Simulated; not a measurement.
**What other settings do to the phonons of HgTe (model cell, started as NiAs type)**

Wanted: the effect of changed and faulty phonon settings on HgTe (model cell, started as NiAs type).

Calculated with an electronic-structure code; DFT PBE, scalar-relativistic, plane waves, PAW.

This is a report of a sequence of runs, with most program output left out.

The structure was built from a prototype and need not be the compound's stable phase.

## Step 1: Set-up

The structure is hexagonal, space group P6_3/mmc (No. 194). Conventional cell: a = 4.265 Å, b = 4.265 Å, c = 7.467 Å, α = 90.00°, β = 90.00°, γ = 120.00°. Hg has 6 Te at 3.09 Å nearest. Nearest to Te lie 6 Hg at 3.09 Å. Farther neighbours and most contacts between anions are not listed.

## Step 2: Modes at Γ

The cell comes from relaxations at this level that are not shown. The zone centre comes first: it holds the modes that light can see, as far as symmetry allows. No field response is asked, since the mesh shows no gap.

Input file input.yaml:

```yaml
crystal:
  lattice:
    - [4.2647185345, 2.7785e-06, 0.0]
    - [-2.1323616735, 3.6933532016, 0.0]
    - [0.0, 0.0, 7.4670364397]
  atoms:
    - { symbol: Hg, position: [0.0, 0.0, 0.0] }
    - { symbol: Hg, position: [0.0, 0.0, 0.5] }
    - { symbol: Te, position: [0.3333333333, 0.6666666667, 0.25] }
    - { symbol: Te, position: [0.6666666667, 0.3333333333, 0.75] }
kpoints:
  mp_grid: { grid: [10, 10, 6] }
hamiltonian:
  xc: pbe
scf:
  occupations: { method: methfessel_paxton, width: 0.15 }
output:
  eigenvalues: true
phonons:
  method: dfpt
```

Command:

```
> dft run input.yaml --threads 4 --pin off --max-ram 7168MiB --backend cpu --events-out ev --progress --plain --runs-dir out
```

Run time: 33 s. Hardware: 4 threads of AMD EPYC 9R45, shared host; peak memory 2.5 GiB.

This step gave:

| Property | Result |
| --- | --- |
| volume per atom | 29.40 Å³ |
| gap on the k-mesh | 0 eV |
| sum-rule residual before enforcement | 4.01e-4 eV/Å² |
| point group | 6/mmm |
| highest optical mode at the zone centre (no LO-TO term) | 86 cm⁻¹ |
| lowest optical zone-centre mode | 28.94 cm⁻¹ |

Patterns of degenerate modes are one choice out of their space. The modes at Γ (shares of kinetic energy by element, %):

```tsv
mode	frequency (cm⁻¹)	symmetry	Hg %	Te %
1	0.0	acoustic	61	39
2	0.0	acoustic	61	39
3	0.0	acoustic	61	39
4	28.9	E2g	0	100
5	28.9	E2g	0	100
6	47.8	E2u	100	0
7	47.8	E2u	100	0
8	67.7	A2u	39	61
9	77.1	E1u	39	61
10	77.1	E1u	39	61
11	83.5	B2u	100	0
12	86.0	B1g	0	100
```

Displacements in mode 5 (28.9 cm⁻¹), the largest set to 1:
```
Hg1  0.00  0.00  0.00
Hg2  0.00  0.00  0.00
Te3  0.00 -1.00  0.00
Te4  0.00  1.00  0.00
```

Displacements in mode 12 (86.0 cm⁻¹), the largest set to 1:
```
Hg1  0.00  0.00  0.00
Hg2  0.00  0.00  0.00
Te3  0.00  0.00 -1.00
Te4  0.00  0.00  1.00
```

Before it was imposed, the acoustic sum rule was missed by 4.0e-4 eV/Å². Small misses are needed for a sound result but don't prove that mesh and cutoff are converged. The lowest optical mode is real, 28.9 cm⁻¹.

## Step 3: Phonons on a q mesh

The mesh has a single point along some directions, so zone-edge points there are not solved. Linear response on a 2×2×1 q mesh gives force constants as far as a supercell of that size would.

input.yaml, as its differences from that of step 2:

```diff
@@ -20 +20,9 @@
   method: dfpt
+  qmesh: [2, 2, 1]
+  temperatures: { t_max: 1000, t_step: 50 }
+  qpath:
+    path:
+      - [[0.0, 0.0, 0.0], [0.5, 0.0, 0.0], [0.33333333, 0.33333333, 0.0], [0.0, 0.0, 0.0], [0.0, 0.0, 0.5], [0.5, 0.0, 0.5], [0.33333333, 0.33333333, 0.5], [0.0, 0.0, 0.5]]
+      - [[0.5, 0.0, 0.5], [0.5, 0.0, 0.0]]
+      - [[0.33333333, 0.33333333, 0.5], [0.33333333, 0.33333333, 0.0]]
+    npoints: 10
```

Elapsed: 90 s, on 4 threads; peak memory 3.4 GiB.

This step gave:

```
sum-rule residual before enforcement                          : 3.69e-4 eV/Å²
lowest mode on the q mesh (acoustic modes at Γ apart)         : -31.77 cm⁻¹
highest frequency at a solved wavevector (no LO-TO term at Γ) : 112.3 cm⁻¹
```

Frequencies (cm⁻¹) solved at each irreducible wavevector; negative means imaginary. Frequencies by wavevector, by row:

```tsv
q in reciprocal lattice units	star	mode 1	mode 2	mode 3	mode 4	mode 10	mode 11	mode 12
0 0 0	1	0	0	0	28.9	77.1	83.5	86
0 -0.5 0	3	-31.8	20.9	32.8	34	91.6	97.4	112.3
```

Symmetry leaves 2 wavevectors to solve. The lowest mode among them, the acoustic zeros apart, lies at q = (0, -0.5, 0) and is imaginary, 31.8i cm⁻¹, so the energy falls along it.

## Step 4: Test: SCF threshold 1e-05 eV

The change under test: SCF threshold 1e-05 eV. Left out, the threshold of a response run is 1e-10 eV or tighter, since second derivatives need a tighter ground state than energies do; the typed value is looser. Against the base run the input also has a cap on SCF iterations.

input.yaml, as its differences from that of step 3:

```diff
@@ -16,2 +16,4 @@
   occupations: { method: methfessel_paxton, width: 0.15 }
+  max_iter: 90
+  convergence: { dr2_threshold: 1.0e-05 }
 output:
```

The job ended after 1.8 min (4 threads; peak memory 3.4 GiB).

This step gave:

| Property | Result |
| --- | --- |
| sum-rule residual before enforcement | 0.05674 eV/Å² |
| highest optical mode at the zone centre (no LO-TO term) | 86.01 cm⁻¹ |
| lowest optical zone-centre mode | 28.92 cm⁻¹ |
| lowest mode on the q mesh (acoustic modes at Γ apart) | -31.71 cm⁻¹ |

Frequencies (cm⁻¹) solved at each irreducible wavevector; negative means imaginary. Frequencies by wavevector, by row:

```tsv
q in reciprocal lattice units	star	mode 1	mode 2	mode 3	mode 4	mode 10	mode 11	mode 12
0 0 0	1	0	0	0	28.9	77.1	83.5	86
0 -0.5 0	3	-31.7	20.9	32.8	34	91.6	97.5	112.3
```

Patterns of degenerate modes are one choice out of their space. Modes at Γ, with each element's share of the kinetic energy:

(Unchanged from step 2.)

With SCF threshold 1e-05 eV the modes on the same q mesh, paired by rank, move by up to 0.1 cm⁻¹.

## Step 5: Test: Fermi-Dirac smearing 0.025 eV

The change under test: Fermi-Dirac smearing 0.025 eV. Smearing changes how the states near the Fermi level or the gap screen a displacement.

input.yaml, as its differences from that of step 4:

```diff
@@ -15,5 +15,3 @@
 scf:
-  occupations: { method: methfessel_paxton, width: 0.15 }
-  max_iter: 90
-  convergence: { dr2_threshold: 1.0e-05 }
+  occupations: { method: fermi_dirac, width: 0.025 }
 output:
```

It took 96 s on 4 threads; peak memory 3.3 GiB; 6 min of CPU time.

This step gave:

```
sum-rule residual before enforcement                          : 3.61e-4 eV/Å²
highest optical mode at the zone centre (no LO-TO term)       : 86 cm⁻¹
lowest optical zone-centre mode                               : 28.93 cm⁻¹
lowest mode on the q mesh (acoustic modes at Γ apart)         : -31.33 cm⁻¹
highest frequency at a solved wavevector (no LO-TO term at Γ) : 112.4 cm⁻¹
```

Frequencies (cm⁻¹) solved at each irreducible wavevector; negative means imaginary. Frequencies by wavevector, by row:

```tsv
q in reciprocal lattice units	star	mode 1	mode 2	mode 3	mode 4	mode 10	mode 11	mode 12
0 0 0	1	0	0	0	28.9	77.5	83.5	86
0 -0.5 0	3	-31.3	21	32.1	32.9	91.5	98.2	112.4
```

Patterns of degenerate modes are one choice out of their space. The modes at Γ (shares of kinetic energy by element, %):

```tsv
mode	frequency (cm⁻¹)	symmetry	Hg %	Te %
1	0.0	acoustic	61	39
2	0.0	acoustic	61	39
3	0.0	acoustic	61	39
4	28.9	E2g	0	100
5	28.9	E2g	0	100
6	48.0	E2u	100	0
7	48.0	E2u	100	0
8	68.3	A2u	39	61
9	77.5	E1u	39	61
10	77.5	E1u	39	61
11	83.5	B2u	100	0
12	86.0	B1g	0	100
```

With Fermi-Dirac smearing 0.025 eV the modes on the same q mesh, paired by rank, move by up to 1.1 cm⁻¹.

## Step 6: Test: response accuracy high

The change under test: response accuracy high. The key sets when the response loops end.

input.yaml, as its differences from that of step 5:

```diff
@@ -15,3 +15,3 @@
 scf:
-  occupations: { method: fermi_dirac, width: 0.025 }
+  occupations: { method: methfessel_paxton, width: 0.15 }
 output:
@@ -28 +28,2 @@
     npoints: 10
+  response_accuracy: high
```

The job ended after 1.9 min (4 threads; peak memory 3.4 GiB).

Numbers from this step:

| Item | Value |
| --- | --- |
| sum-rule residual before enforcement | 6.58e-5 eV/Å² |
| lowest mode on the q mesh (acoustic modes at Γ apart) | -31.77 cm⁻¹ |
| highest frequency at a solved wavevector (no LO-TO term at Γ) | 112.3 cm⁻¹ |

Frequencies (cm⁻¹) solved at each irreducible wavevector; negative means imaginary. Frequencies by wavevector, by row:

```tsv
q in reciprocal lattice units	star	mode 1	mode 2	mode 3	mode 4	mode 10	mode 11	mode 12
0 0 0	1	0	0	0	28.9	77.1	83.5	86
0 -0.5 0	3	-31.8	20.9	32.8	34	91.6	97.4	112.3
```

Patterns of degenerate modes are one choice out of their space. The modes at Γ (shares of kinetic energy by element, %):

(Unchanged from step 2.)

With response accuracy high the modes on the same q mesh, paired by rank, move by less than 0.1 cm⁻¹.

## Step 7: Results

```json
{"highest optical mode at the zone centre (no LO-TO term), base": "86.0 cm⁻¹", "lowest optical zone-centre mode, base": "28.9 cm⁻¹", "highest optical mode at the zone centre (no LO-TO term), SCF threshold 1e-05 eV": "86.0 cm⁻¹", "lowest optical zone-centre mode, SCF threshold 1e-05 eV": "28.9 cm⁻¹", "highest optical mode at the zone centre (no LO-TO term), Fermi-Dirac smearing 0.025 eV": "86.0 cm⁻¹", "lowest optical zone-centre mode, Fermi-Dirac smearing 0.025 eV": "28.9 cm⁻¹", "highest optical mode at the zone centre (no LO-TO term), response accuracy high": "86.0 cm⁻¹", "lowest optical zone-centre mode, response accuracy high": "28.9 cm⁻¹"}
```

Of the tests that ran, the largest move (1.1 cm⁻¹) comes with Fermi-Dirac smearing 0.025 eV. With SCF threshold 1e-05 eV the modes on the same q mesh, paired by rank, move by up to 0.1 cm⁻¹. With Fermi-Dirac smearing 0.025 eV the modes on the same q mesh, paired by rank, move by up to 1.1 cm⁻¹. With response accuracy high the modes on the same q mesh, paired by rank, move by less than 0.1 cm⁻¹. The base run itself has imaginary modes: it ran to its end, but the structure is not a minimum. The q mesh is too sparse to interpolate, so only the solved wavevectors are given. With no gap, or one that is small against the smearing, the frequencies hang on the k mesh and the smearing, most of all near Kohn anomalies. Spin-orbit coupling is left out, which can matter for the heavy elements here. A phonon run warned that its eigensolver left some bands unconverged in a pass. The starting cell was built on a prototype and not taken from a measurement, so the phase need not exist. These are harmonic frequencies at zero temperature: anharmonic shifts, linewidths and thermal expansion are left out.

[Logs are printed without paths, hosts, clocks, repeated set-up lines and the standing remarks that a program may print on its own settings, such as how far it seeks lower states.]

[Hosts, paths, dates, database ids (printed as entryN), source tags and the programs' standing remarks are cut or masked in the printed files.]
